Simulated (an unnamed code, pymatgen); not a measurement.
**CsAl3P: diffraction from a script**

Aim: the powder lines of CsAl3P, from the structure by a short script. The structure is made up (other elements in a known structure type) and was relaxed with DFT (PBEsol) in that symmetry; it need not be stable.

Library: pymatgen 2026.9.24; kinematic powder X-ray diffraction, neutral independent atoms without anomalous dispersion, Lorentz-polarisation factor of an unpolarised beam without monochromator. For the neutron runs: kinematic powder neutron diffraction, constant wavelength, bound coherent scattering lengths of natural elements, Lorentz factor 1/(sin² θ cos θ), nuclear scattering alone.

## Run 1: Cu Kα (mean) X-rays, λ = 1.54184 Å

File POSCAR:

```
sample
1.0
    5.0582855100     0.0000000000     0.0000000000
    0.0000000000     5.0582855100     0.0000000000
    0.0000000000     0.0000000000     5.0582855100
Cs P Al
1 1 3
Direct
0.00000000 0.00000000 0.00000000
0.50000000 0.50000000 0.50000000
0.50000000 0.50000000 0.00000000
0.50000000 0.00000000 0.50000000
0.00000000 0.50000000 0.50000000
```

File run.py:

```python
from pymatgen.analysis.diffraction.xrd import XRDCalculator
from pymatgen.core import Structure

s = Structure.from_file("POSCAR")
print(s.composition.formula, "|", len(s), "sites | density %.3f g/cm^3" % s.density)
calc = XRDCalculator(wavelength="CuKa", debye_waller_factors={"Cs": 1.23, "P": 1.63, "Al": 2.02})
pat = calc.get_pattern(s, two_theta_range=(10, 105))
print("2theta      d       I   hkl x multiplicity")
for tt, d, i, hkls in zip(pat.x, pat.d_hkls, pat.y, pat.hkls):
    if i >= 0.1:
        print("%7.3f %7.4f %7.2f  " % (tt, d, i) + " ".join("(" + " ".join(map(str, h["hkl"])) + ")x%d" % h["multiplicity"] for h in hkls))
```

```console
$ python run.py
```

```text
Cs1 Al3 P1 | 5 sites | density 3.141 g/cm^3
2theta      d       I   hkl x multiplicity
 17.533  5.0583   29.89  (1 0 0)x6
 24.894  3.5767  100.00  (1 1 0)x12
 30.612  2.9204   67.74  (1 1 1)x8
 35.494  2.5291   59.03  (2 0 0)x6
 39.850  2.2621   15.97  (2 1 0)x24
 43.841  2.0650   38.28  (2 1 1)x24
 51.071  1.7884   35.91  (2 2 0)x12
 54.416  1.6861    7.73  (3 0 0)x6 (2 2 1)x24
 57.626  1.5996   15.43  (3 1 0)x24
 60.726  1.5251   22.44  (3 1 1)x24
 63.735  1.4602   10.92  (2 2 2)x8
 66.667  1.4029    3.20  (3 2 0)x24
 69.536  1.3519   16.21  (3 2 1)x48
 75.125  1.2646    4.53  (4 0 0)x6
 77.863  1.2268    3.89  (3 2 2)x24 (4 1 0)x24
 80.573  1.1922    7.52  (3 3 0)x12 (4 1 1)x24
 83.262  1.1605    7.29  (3 3 1)x24
 85.935  1.1311   11.51  (4 2 0)x24
 88.600  1.1038    2.71  (4 2 1)x48
 91.262  1.0784    3.56  (3 3 2)x24
 96.600  1.0325    8.32  (4 2 2)x24
 99.288  1.0117    1.35  (4 3 0)x24 (5 0 0)x6
101.997  0.9920    8.61  (5 1 0)x24 (4 3 1)x48
104.733  0.9735    5.33  (5 1 1)x24 (3 3 3)x8
```

It took 2.3 s on 4 threads of Intel(R) Xeon(R) Platinum 8375C CPU @ 2.90GHz (Ice Lake) (shared host), peak memory 0.16 GiB.

24 lines are printed; the strongest is 110 at 24.89° (d = 3.577 Å).

## Run 2: neutrons of λ = 1 Å

sample.cif:

```cif
data_sample
_cell_length_a 5.05829
_cell_length_b 5.05829
_cell_length_c 5.05829
_cell_angle_alpha 90.0000
_cell_angle_beta 90.0000
_cell_angle_gamma 90.0000
_space_group_name_H-M_alt 'Pm-3m'
_space_group_IT_number 221
loop_
_space_group_symop_operation_xyz
  'x,y,z'
  '-x,-y,-z'
  '-y,x,z'
  'y,-x,-z'
  '-x,-y,z'
  'x,y,-z'
  'y,-x,z'
  '-y,x,-z'
  'x,-y,-z'
  '-x,y,z'
  '-y,-x,-z'
  'y,x,z'
  '-x,y,-z'
  'x,-y,z'
  'y,x,-z'
  '-y,-x,z'
  'z,x,y'
  '-z,-x,-y'
  'z,-y,x'
  '-z,y,-x'
  'z,-x,-y'
  '-z,x,y'
  'z,y,-x'
  '-z,-y,x'
  '-z,x,-y'
  'z,-x,y'
  '-z,-y,-x'
  'z,y,x'
  '-z,-x,y'
  'z,x,-y'
  '-z,y,x'
  'z,-y,-x'
  'y,z,x'
  '-y,-z,-x'
  'x,z,-y'
  '-x,-z,y'
  '-y,z,-x'
  'y,-z,x'
  '-x,z,y'
  'x,-z,-y'
  '-y,-z,x'
  'y,z,-x'
  '-x,-z,-y'
  'x,z,y'
  'y,-z,-x'
  '-y,z,x'
  'x,-z,y'
  '-x,z,-y'
loop_
_atom_site_label
_atom_site_type_symbol
_atom_site_fract_x
_atom_site_fract_y
_atom_site_fract_z
_atom_site_occupancy
  Cs1 Cs 0.000000 0.000000 0.000000 1
  P1 P 0.500000 0.500000 0.500000 1
  Al1 Al 0.500000 0.500000 0.000000 1
```

run.py:

```python
from pymatgen.analysis.diffraction.neutron import NDCalculator
from pymatgen.core import Structure

s = Structure.from_file("sample.cif")
print(s.composition.formula, "|", len(s), "sites | density %.3f g/cm^3" % s.density)
calc = NDCalculator(wavelength=1)
pat = calc.get_pattern(s, two_theta_range=(0, 65))
print("2theta      d       I   hkl x multiplicity")
for tt, d, i, hkls in zip(pat.x, pat.d_hkls, pat.y, pat.hkls):
    if i >= 1:
        print("%7.3f %7.4f %7.2f  " % (tt, d, i) + " ".join("(" + " ".join(map(str, h["hkl"])) + ")x%d" % h["multiplicity"] for h in hkls))
```

```console
$ python run.py
```

```text
Cs1 Al3 P1 | 5 sites | density 3.141 g/cm^3
2theta      d       I   hkl x multiplicity
 11.346  5.0583    8.82  (1 0 0)x6
 16.072  3.5768   44.79  (1 1 0)x12
 19.716  2.9204   44.89  (1 1 1)x8
 22.804  2.5291   97.95  (2 0 0)x6
 25.539  2.2621    7.20  (2 1 0)x24
 28.024  2.0650   30.47  (2 1 1)x24
 32.471  1.7884  100.00  (2 2 0)x12
 34.500  1.6861    5.11  (3 0 0)x6 (2 2 1)x24
 36.430  1.5996   18.67  (3 1 0)x24
 38.276  1.5251   38.30  (3 1 1)x24
 40.049  1.4602   45.42  (2 2 2)x8
 41.759  1.4029    2.89  (3 2 0)x24
 43.413  1.3519   27.27  (3 2 1)x48
 46.581  1.2646   26.13  (4 0 0)x6
 48.103  1.2268    4.52  (3 2 2)x24 (4 1 0)x24
 49.590  1.1923   16.28  (4 1 1)x24 (3 3 0)x12
 51.045  1.1605   23.21  (3 3 1)x24
 52.471  1.1311   85.63  (4 2 0)x24
 53.870  1.1038    3.75  (4 2 1)x48
 55.244  1.0784    9.10  (3 3 2)x24
 57.927  1.0325   73.16  (4 2 2)x24
 59.239  1.0117    2.02  (4 3 0)x24 (5 0 0)x6
 60.533  0.9920   23.70  (5 1 0)x24 (4 3 1)x48
 61.812  0.9735   22.91  (5 1 1)x24 (3 3 3)x8
 64.323  0.9393    4.29  (5 2 0)x24 (4 3 2)x48
```

It took 1.9 s on 4 threads of Intel(R) Xeon(R) Platinum 8375C CPU @ 2.90GHz (Ice Lake), with other jobs on the host, peak memory 0.16 GiB.

25 lines are printed; the strongest is 220 at 32.47° (d = 1.788 Å).

## Run 3

File run.py:

```python
from pymatgen.analysis.diffraction.xrd import XRDCalculator
from pymatgen.core import Lattice, Structure

s = Structure.from_spacegroup(
    "Pm-3m", Lattice.cubic(5.05829),
    ["Cs", "P", "Al"],
    [[0, 0, 0],
     [0.5, 0.5, 0.5],
     [0.5, 0.5, 0]], tol=1e-3)
print(s.composition.formula, "|", len(s), "sites | density %.3f g/cm^3" % s.density)
calc = XRDCalculator(wavelength="CuKa1", symprec=0.8, debye_waller_factors={"Cs": 1.11, "P": 1.77, "Al": 1.84})
pat = calc.get_pattern(s, two_theta_range=(5, 75))
from math import pi
print("  2theta        Q        d        I  hkl")
for tt, d, i, hkls in zip(pat.x, pat.d_hkls, pat.y, pat.hkls):
    if i >= 0.1:
        print(f"{tt:8.3f} {2 * pi / d:8.4f} {d:8.4f} {i:8.2f}  " + " ".join("(" + " ".join(map(str, h["hkl"])) + ")x%d" % h["multiplicity"] for h in hkls))
```

```console
$ python run.py
```

```text
Cs1 Al3 P1 | 5 sites | density 3.141 g/cm^3
  2theta        Q        d        I  hkl
  17.518   1.2422   5.0583    29.96  (1 0 0)x6
  24.873   1.7567   3.5768   100.00  (1 1 0)x12
  30.586   2.1515   2.9204    68.39  (1 1 1)x8
  35.464   2.4843   2.5291    59.42  (2 0 0)x6
  39.816   2.7775   2.2621    16.26  (2 1 0)x24
  43.803   3.0426   2.0650    38.45  (2 1 1)x24
  51.026   3.5133   1.7884    36.46  (2 2 0)x12
  54.367   3.7265   1.6861     7.99  (3 0 0)x6 (2 2 1)x24
  57.574   3.9280   1.5996    15.57  (3 1 0)x24
  60.670   4.1198   1.5251    23.32  (3 1 1)x24
  63.676   4.3030   1.4602    11.18  (2 2 2)x8
  66.605   4.4787   1.4029     3.35  (3 2 0)x24
  69.470   4.6477   1.3519    16.44  (3 2 1)x48
```

Time and hardware: 1.9 s on 4 threads of Intel(R) Xeon(R) Platinum 8375C CPU @ 2.90GHz (Ice Lake), on a shared host, peak memory 0.16 GiB.

The tolerance is unsoundly loose, but the program finds the same group here.

**Reading.** The cell of run 1 is cubic, Pm-3m. In the true structure no condition holds for general hkl: the lattice is primitive. The space group sets no further condition on zones or rows. Absences alone leave P23, Pm-3, P432, P-43m and Pm-3m; intensities must choose among them.

[Logs are printed without paths, hosts, clocks, repeated set-up lines and the standing remarks that a program may print on its own settings, such as how far it seeks lower states.]

[A formula made up here can match a known compound.]
